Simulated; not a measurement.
# Mo2C monolayer under uniaxial strain along a, the zigzag direction, with the width clamped

Aim: how do the optical modes of Mo2C monolayer shift and split under this strain?

Program: an electronic-structure code. Level of theory: DFT PBEsol, scalar-relativistic, plane waves, PAW; PAW set soft_1. Results are calculated unless marked as measured.

This is a report of a sequence of runs, with most program output left out.

**1. Set-up**

The cell holds 3 atoms: 1 C and 2 Mo. Its edges and angles: a = 2.950 Å, b = 2.950 Å, c = 28.600 Å, α = 90.0°, β = 90.0°, γ = 120.0°. Vacuum lies along c. The height across the vacuum is the one that the program set for its solve, not the one typed.

**2. Relaxation**

Harmonic phonons are second derivatives at a point where the forces vanish, and they are wanted at zero stress, so atoms and cell are relaxed first. The program lengthens the typed cell of 20.0 Å along the normal to 28.6 Å, as its cut-off of the electrostatics needs, and moves no atom.

input.yaml reads:

```yaml
crystal:
  lattice:
    - [2.95, 0.0, 0.0]
    - [-1.475, 2.55477, 0.0]
    - [0.0, 0.0, 20.0]
  atoms:
    - { symbol: C, position: [0.0, 0.0, 0.5] }
    - { symbol: Mo, position: [0.333333, 0.666667, 0.56] }
    - { symbol: Mo, position: [0.666667, 0.333333, 0.44] }
  periodic: [true, true, false]
kpoints:
  mp_grid: { grid: [18, 18, 1] }
hamiltonian:
  xc: pbesol
  pseudopotentials: { kind: paw, paw: { folder: soft_1 }, xc_functional: pbe }
scf:
  occupations: { method: gaussian, width: 0.1 }
output:
  forces: true
  stress: true
  eigenvalues: true
  write_density: true
  write_potential: true
  elf: true
  volumetric_format: npy
relax:
  adjacent_minimum: "off"
  f_tol: 0.005
  max_steps: 80
  cell: { stress_2d_tol: 0.02 }
```

The run is started by

```console
$ dft run input.yaml --threads 4 --pin off --max-ram 16384MiB --backend cpu --events-out ev --progress --plain --runs-dir out
```

Wall time 14 s (4 threads of Arm Neoverse V2, shared host); peak memory 0.57 GiB; 53 s of CPU time.

Step by step:

```
step  energy less that of the first step (eV)  largest force component (eV/Å)  volume (Å³)
   1                                   0.0000                          0.4034       215.55
   2                                  -0.0088                          0.0062       213.87
   3                                  -0.0098                          0.0229       214.95
   4                                  -0.0102                          0.0020       216.35
  5*                                  -0.0103                          0.0020       216.35
```

Relaxation steps marked * repeat the geometry before them on a plane-wave basis chosen anew for their cell, so energy and pressure can jump there.

The run keeps the 12 symmetry operations that it works with, so distortions that break them were not tested.

```
cell as run  before  after  change
      a (Å)   2.950  2.956  +0.2 %
      b (Å)   2.950  2.956  +0.2 %
```

The atoms that moved most (Å, along periodic axes as changes of fractional coordinates times the final cell, across vacuum about the mean position):

```
atom     dx     dy      dz  length
 Mo3  0.000  0.000   0.029   0.029
 Mo2  0.000  0.000  -0.029   0.029
```

Final coordinates:

```xyz
3
Lattice="2.9555 0.0000 0.0000 -1.4778 2.5596 0.0000 0.0000 0.0000 28.6000" Properties=species:S:1:pos:R:3
C     0.0000    0.0000   10.0000
Mo    0.0000    1.7064   11.1708
Mo    1.4778    0.8532    8.8292
```

This step gave:

| Property | Result |
| --- | --- |
| gap on the k-mesh | 0 eV |
| area per atom | 2.522 Å² |

Electrostatic potential energy in the ac plane at fractional y = 0.333, with atoms of Mo within 0.2 Å of it. With pseudopotentials it is smooth inside the atoms' cores, unlike the true potential.

Ten even steps from '_' (-32 eV) to '@' (0 eV), each cell a mean:
```
@@@@@@@@@@@@@@@@@@@@@@@@@@@@@@
@@@@@@@@@@@@@@@@@@@@@@@@@@@@@@
@@@@@@@@@@@@@@@@@@@@@@@@@@@@@@
@@@@@@@@@@@@@@@@@@@@@@@@@@@@@@
@@@@@@@@@@@@@@@@@@@@@@@@@@@@@@
@@@@@@@@@@@@@@@@@@@@@@@@@@@@@@
@@@@@@@@@@@@@@@@@@@@@@@@@@@@@@
@@@@@@@@@@@@@@@@@@@@@@@@@@@@@@
@@@@@@@@@@@@@@@@@@@@@@@@@@@@@@
@@@@@@@@@@@@@@@@@@@@@@@@@@@@@@
@@@@@@@@@@@@@@@@@@@@@@@@@@@@@@
@@@@@@@@@@@@@@@@@@@@@@@@@@@@@@
@@@@@@@@@@@@@@@@@@@@@@@@@@@@@@
%%%%%%%%%%%%@@@@@@@@@@@@@@@@@@
==::....::==**##%%%%%%%%%%##**
##********##****++++++++++****
==##%%%%##==__________________
%%@@@@@@@@%%##**++++++++++**##
@@@@@@@@@@@@@@@@@@@@@@@@@@@@@@
@@@@@@@@@@@@@@@@@@@@@@@@@@@@@@
@@@@@@@@@@@@@@@@@@@@@@@@@@@@@@
@@@@@@@@@@@@@@@@@@@@@@@@@@@@@@
@@@@@@@@@@@@@@@@@@@@@@@@@@@@@@
@@@@@@@@@@@@@@@@@@@@@@@@@@@@@@
```
Columns run along a (3.0 Å; values clipped at the 3rd and 97th percentile), rows up along c (28.6 Å). Atoms in or near the plane, at fractional coordinates: Mo at (0.67, 0.31).

Valence density in the ac plane at fractional y = 0.333, with atoms of Mo within 0.2 Å of it. It is the smooth field of the valence electrons, not physical close to the nuclei.

Ten steps, logarithmic in the rise over the least value, from '0' (0.0 e/Å³) to '9' (6.2 e/Å³), each cell a mean:
```
000000000000000
000000000000000
000000000000000
000000000000000
000000000000000
000000000000000
000000000000000
000000000000000
000000000000000
000000000000000
000000000000000
000000000000000
000000000000000
222222221111122
556655433333334
455554445555544
543345689999986
222222234555432
000000000000000
000000000000000
000000000000000
000000000000000
000000000000000
000000000000000
```
Columns run along a (3.0 Å), rows up along c (28.6 Å). Atoms in or near the plane, at fractional coordinates: Mo at (0.67, 0.31).

ELF in the ac plane at fractional y = 0.333, with atoms of Mo within 0.2 Å of it. It is the smooth field of the valence electrons, not physical close to the nuclei.

Values, 24 rows by 15 columns, each cell a mean:
```
0.00 0.00 0.00 0.00 0.00 0.00 0.00 0.00 0.00 0.00 0.00 0.00 0.00 0.00 0.00
0.00 0.00 0.00 0.00 0.00 0.00 0.00 0.00 0.00 0.00 0.00 0.00 0.00 0.00 0.00
0.00 0.00 0.00 0.00 0.00 0.00 0.00 0.00 0.00 0.00 0.00 0.00 0.00 0.00 0.00
0.00 0.00 0.00 0.00 0.00 0.00 0.00 0.00 0.00 0.00 0.00 0.00 0.00 0.00 0.00
0.00 0.00 0.00 0.00 0.00 0.00 0.00 0.00 0.00 0.00 0.00 0.00 0.00 0.00 0.00
0.00 0.00 0.00 0.00 0.00 0.00 0.00 0.00 0.00 0.00 0.00 0.00 0.00 0.00 0.00
0.00 0.00 0.00 0.00 0.00 0.00 0.00 0.00 0.00 0.00 0.00 0.00 0.00 0.00 0.00
0.00 0.00 0.00 0.00 0.00 0.00 0.00 0.00 0.00 0.00 0.00 0.00 0.00 0.00 0.00
0.00 0.00 0.00 0.00 0.00 0.00 0.00 0.00 0.00 0.00 0.00 0.00 0.00 0.00 0.00
0.00 0.00 0.00 0.00 0.00 0.00 0.00 0.00 0.00 0.00 0.00 0.00 0.00 0.00 0.00
0.00 0.00 0.00 0.00 0.00 0.00 0.00 0.00 0.00 0.00 0.00 0.00 0.00 0.00 0.00
0.01 0.01 0.01 0.01 0.01 0.01 0.01 0.01 0.01 0.01 0.01 0.01 0.01 0.01 0.01
0.11 0.10 0.09 0.09 0.10 0.11 0.12 0.14 0.15 0.17 0.17 0.17 0.15 0.14 0.12
0.23 0.20 0.19 0.19 0.20 0.23 0.28 0.35 0.41 0.46 0.48 0.46 0.41 0.35 0.28
0.24 0.30 0.34 0.34 0.30 0.24 0.21 0.25 0.33 0.41 0.44 0.41 0.33 0.25 0.21
0.41 0.49 0.54 0.54 0.49 0.41 0.33 0.29 0.28 0.28 0.28 0.28 0.28 0.29 0.33
0.24 0.25 0.35 0.35 0.25 0.24 0.43 0.64 0.70 0.62 0.55 0.63 0.70 0.64 0.43
0.23 0.35 0.44 0.44 0.35 0.23 0.17 0.17 0.20 0.22 0.23 0.22 0.20 0.17 0.17
0.12 0.16 0.18 0.18 0.16 0.12 0.08 0.05 0.03 0.02 0.02 0.02 0.03 0.05 0.08
0.01 0.01 0.02 0.02 0.01 0.01 0.01 0.01 0.01 0.01 0.01 0.01 0.01 0.01 0.01
0.00 0.00 0.00 0.00 0.00 0.00 0.00 0.00 0.00 0.00 0.00 0.00 0.00 0.00 0.00
0.00 0.00 0.00 0.00 0.00 0.00 0.00 0.00 0.00 0.00 0.00 0.00 0.00 0.00 0.00
0.00 0.00 0.00 0.00 0.00 0.00 0.00 0.00 0.00 0.00 0.00 0.00 0.00 0.00 0.00
0.00 0.00 0.00 0.00 0.00 0.00 0.00 0.00 0.00 0.00 0.00 0.00 0.00 0.00 0.00
```
Columns run along a (3.0 Å), rows up along c (28.6 Å). Atoms in or near the plane, at fractional coordinates: Mo at (0.67, 0.31).

**3. Tight relaxation**

Phonons need small forces and stress, so the relaxation is finished with tight tolerances on 18×18×1 k points.

input.yaml, the sections that differ from step 2:

```yaml
crystal:
  lattice:
    - [2.9555178423, 0.0, 0.0]
    - [-1.4777589212, 2.5595535328, 0.0]
    - [0.0, 0.0, 28.6]
  atoms:
    - { symbol: C, position: [0.0, 0.0, 0.3496503497] }
    - { symbol: Mo, position: [0.3333333333, 0.6666666667, 0.3905873646] }
    - { symbol: Mo, position: [0.6666666667, 0.3333333333, 0.3087133347] }
  periodic: [true, true, false]
scf:
  occupations: { method: methfessel_paxton, width: 0.2 }
output:
  forces: true
  stress: true
  eigenvalues: true
relax:
  adjacent_minimum: "off"
  f_tol: 0.001
  max_steps: 60
  cell: { stress_2d_tol: 0.002 }
# kpoints, hamiltonian: as in step 2
```

Elapsed: 15 s, on 4 threads; peak memory 0.57 GiB.

The steps of the relaxation:

```
step  energy less that of the first step (eV)  largest force component (eV/Å)  volume (Å³)
   1                                   0.0000                          0.0156       216.35
   2                                   0.0000                          0.0114       216.54
   3                                   0.0000                          0.0028       217.00
   4                                   0.0000                          0.0032       217.01
   5                                   0.0000                          0.0005       217.00
  6*                                  -0.0001                          0.0005       217.00
```

Relaxation steps marked * repeat the geometry before them on a plane-wave basis chosen anew for their cell, so energy and pressure can jump there. Relaxation step 4 was tried and not accepted.

Forces are held to the 12 operations that the run works with; a distortion that breaks them can't arise in this run.

```
cell as run  before  after  change
      a (Å)   2.956  2.960  +0.1 %
      b (Å)   2.956  2.960  +0.1 %
```

The relaxed structure:

```xyz
3
Lattice="2.9599 0.0000 0.0000 -1.4799 2.5633 0.0000 0.0000 0.0000 28.6000" Properties=species:S:1:pos:R:3
C     0.0000    0.0000   10.0000
Mo    0.0000    1.7089   11.1659
Mo    1.4799    0.8544    8.8341
```

Numbers from this step:

```yaml
area_per_atom: 2.529 Å²
```

The largest force component left is 0.53 meV/Å, within the tolerances set.

**4. Modes at rest**

The force constants come from the linear response of the density to a displacement.

The modes at rest are the reference of the series.

input.yaml, the sections that differ from step 3:

```yaml
crystal:
  lattice:
    - [2.959898927, 0.0, 0.0]
    - [-1.4799494635, 2.5633476634, 0.0]
    - [0.0, 0.0, 28.6]
  atoms:
    - { symbol: C, position: [0.0, 0.0, 0.3496503497] }
    - { symbol: Mo, position: [0.3333333333, 0.6666666667, 0.3904164078] }
    - { symbol: Mo, position: [0.6666666667, 0.3333333333, 0.3088842915] }
  periodic: [true, true, false]
output:
  eigenvalues: true
phonons:
  method: dfpt
# kpoints, hamiltonian, scf: as in step 3
# relax: removed
```

The job ended after 75 s (4 threads; peak memory 1.5 GiB; 4.8 min of CPU time).

This step gave:

* sum-rule residual before enforcement: 9.58e-5 eV/Å²
* point group: -3m
* highest optical mode at the zone centre (no LO-TO term): 669.7 cm⁻¹
* lowest optical zone-centre mode: 165.0 cm⁻¹

Patterns of degenerate modes are one choice out of their space. The modes at Γ (shares of kinetic energy by element, %):

```
mode  frequency (cm⁻¹)  symmetry  C %  Mo %
   1               0.0  acoustic    6    94
   2               0.0  acoustic    6    94
   3               0.0  acoustic    6    94
   4             165.0        Eg    0   100
   5             165.0        Eg    0   100
   6             223.0       A1g    0   100
   7             648.0        Eu   94     6
   8             648.0        Eu   94     6
   9             669.7       A2u   94     6
```

Displacements in mode 5 (165.0 cm⁻¹), the largest set to 1:
```
C1   0.00  0.00  0.00
Mo2 -0.37 -1.00  0.00
Mo3  0.37  1.00  0.00
```

Displacements in mode 8 (648.0 cm⁻¹), the largest set to 1:
```
C1   0.00  1.00  0.00
Mo2  0.00 -0.06  0.00
Mo3  0.00 -0.06  0.00
```

Before it was imposed, the acoustic sum rule was missed by 9.6e-5 eV/Å². Small misses are needed for a sound result but don't prove that mesh and cutoff are converged. The lowest optical mode is real, 165 cm⁻¹.

**5. Relaxation of a member: uniaxial strain of +5 % along a, the zigzag direction, with the width clamped**

The cell takes a uniaxial strain of +5 % along a, the zigzag direction, with the width clamped. The cell is held, and the atoms relax in it.

input.yaml, the sections that differ from step 4:

```yaml
crystal:
  lattice:
    - [3.1078938735, 0.0, 0.0]
    - [-1.5539469367, 2.5633476634, 0.0]
    - [0.0, 0.0, 28.6]
  atoms:
    - { symbol: C, position: [0.0, 0.0, 0.3496503497] }
    - { symbol: Mo, position: [0.3327292222, 0.6654584444, 0.3888681453] }
    - { symbol: Mo, position: [0.6672707778, 0.3345415556, 0.3104325541] }
  periodic: [true, true, false]
output:
  forces: true
  stress: true
  eigenvalues: true
relax:
  adjacent_minimum: "off"
  f_tol: 0.001
  max_steps: 60
# kpoints, hamiltonian, scf: as in step 4
# phonons: removed
```

It took 28 s on 4 threads; peak memory 0.73 GiB; 1.8 min of CPU time.

The steps of the relaxation:

```
step  energy less that of the first step (eV)  largest force component (eV/Å)
   1                                   0.0000                          0.2096
   2                                  -0.0020                          0.0185
   3                                  -0.0021                          0.0081
   4                                  -0.0021                          0.0052
   5                                  -0.0021                          0.0000
   6                                  -0.0021                          0.0000
```

The run keeps the 4 symmetry operations that it works with, so distortions that break them were not tested.

Final coordinates:

```cif
data_structure
_symmetry_space_group_name_H-M 'P 1'
_symmetry_Int_Tables_number 1
_cell_length_a 3.1079
_cell_length_b 2.9976
_cell_length_c 28.6000
_cell_angle_alpha 90.000
_cell_angle_beta 90.000
_cell_angle_gamma 121.225
_cell_volume 227.85
loop_
_atom_site_label
_atom_site_type_symbol
_atom_site_fract_x
_atom_site_fract_y
_atom_site_fract_z
_atom_site_occupancy
C1 C 0.00000 0.00000 0.34965 1
Mo2 Mo 0.33249 0.66498 0.38853 1
Mo3 Mo 0.66751 0.33502 0.31077 1
```

Numbers from this step:

```
area per atom : 2.656 Å²
```

The largest force component left is 0.0098 meV/Å.

**6. Modes of this member: uniaxial strain of +5 % along a, the zigzag direction, with the width clamped**

The zone-centre modes follow for uniaxial strain of +5 % along a, the zigzag direction, with the width clamped.

input.yaml, the sections that differ from step 5:

```yaml
crystal:
  lattice:
    - [3.1078938735, 0.0, 0.0]
    - [-1.5539469367, 2.5633476634, 0.0]
    - [0.0, 0.0, 28.6]
  atoms:
    - { symbol: C, position: [0.0, 0.0, 0.3496503497] }
    - { symbol: Mo, position: [0.3324914579, 0.6649829157, 0.388530708] }
    - { symbol: Mo, position: [0.6675085421, 0.3350170843, 0.3107699914] }
  periodic: [true, true, false]
output:
  eigenvalues: true
phonons:
  method: dfpt
# kpoints, hamiltonian, scf: as in step 5
# relax: removed
```

Run time: 2 min. Hardware: 4 threads; peak memory 1.6 GiB.

This step gave:

- sum-rule residual before enforcement: 2.61e-5 eV/Å²
- point group: 2/m
- highest optical mode at the zone centre (no LO-TO term): 703.8 cm⁻¹
- lowest optical zone-centre mode: 149.5 cm⁻¹

Patterns of degenerate modes are one choice out of their space. The modes at Γ (shares of kinetic energy by element, %):

```
mode  frequency (cm⁻¹)  symmetry  C %  Mo %
   1               0.0  acoustic    6    94
   2               0.0  acoustic    6    94
   3               0.0  acoustic    6    94
   4             149.5        Bg    0   100
   5             189.6        Ag    0   100
   6             251.2        Ag    0   100
   7             591.9        Au   94     6
   8             607.9        Bu   94     6
   9             703.8        Bu   94     6
```

The lowest optical mode is real, 150 cm⁻¹, and the highest lies at 703.8 cm⁻¹.

Between step 4 and this run (strain 5 %) the value for the highest optical mode at the zone centre (no LO-TO term) moves from 670 cm⁻¹ to 704 cm⁻¹ (+5 %).

**7. Relaxation of a member: uniaxial strain of -3 % along a, the zigzag direction, with the width clamped**

The cell takes a uniaxial strain of -3 % along a, the zigzag direction, with the width clamped. The cell is held, and the atoms relax in it.

input.yaml, the sections that differ from step 6:

```yaml
crystal:
  lattice:
    - [2.8711019592, 0.0, 0.0]
    - [-1.4355509796, 2.5633476634, 0.0]
    - [0.0, 0.0, 28.6]
  atoms:
    - { symbol: C, position: [0.0, 0.0, 0.3496503497] }
    - { symbol: Mo, position: [0.3319268727, 0.6638537455, 0.391422212] }
    - { symbol: Mo, position: [0.6680731273, 0.3361462545, 0.3078784874] }
  periodic: [true, true, false]
output:
  forces: true
  stress: true
  eigenvalues: true
relax:
  adjacent_minimum: "off"
  f_tol: 0.001
  max_steps: 60
# kpoints, hamiltonian, scf: as in step 6
# phonons: removed
```

Run time: 29 s. Hardware: 4 threads; peak memory 0.68 GiB.

Step by step:

```
step  energy less that of the first step (eV)  largest force component (eV/Å)
   1                                   0.0000                          0.2594
   2                                  -0.0043                          0.0947
   3                                  -0.0053                          0.0124
   4                                  -0.0053                          0.0105
   5                                  -0.0053                          0.0001
   6                                  -0.0053                          0.0001
```

The run keeps the 4 symmetry operations that it works with, so distortions that break them were not tested.

The atoms that moved most (Å):

```
atom     dx      dy      dz  length
 Mo2  0.000  -0.009   0.019   0.021
 Mo3  0.000   0.009  -0.019   0.021
```

The relaxed structure:

```xyz
3
Lattice="2.8711 0.0000 0.0000 -1.4356 2.5633 0.0000 0.0000 0.0000 28.6000" Properties=species:S:1:pos:R:3
C     0.0000    0.0000   10.0000
Mo    0.0000    1.6929   11.2141
Mo    1.4356    0.8704    8.7859
```

This step gave:

| Item | Value |
| --- | --- |
| area per atom | 2.453 Å² |

The largest force component left is 0.074 meV/Å.

(Part 1 of 2 ends here.)

[Logs are printed without paths, hosts, clocks, repeated set-up lines and the standing remarks that a program may print on its own settings, such as how far it seeks lower states.]

[Hosts, paths, dates, database ids (printed as entryN), source tags and the programs' standing remarks are cut or masked in the printed files.]
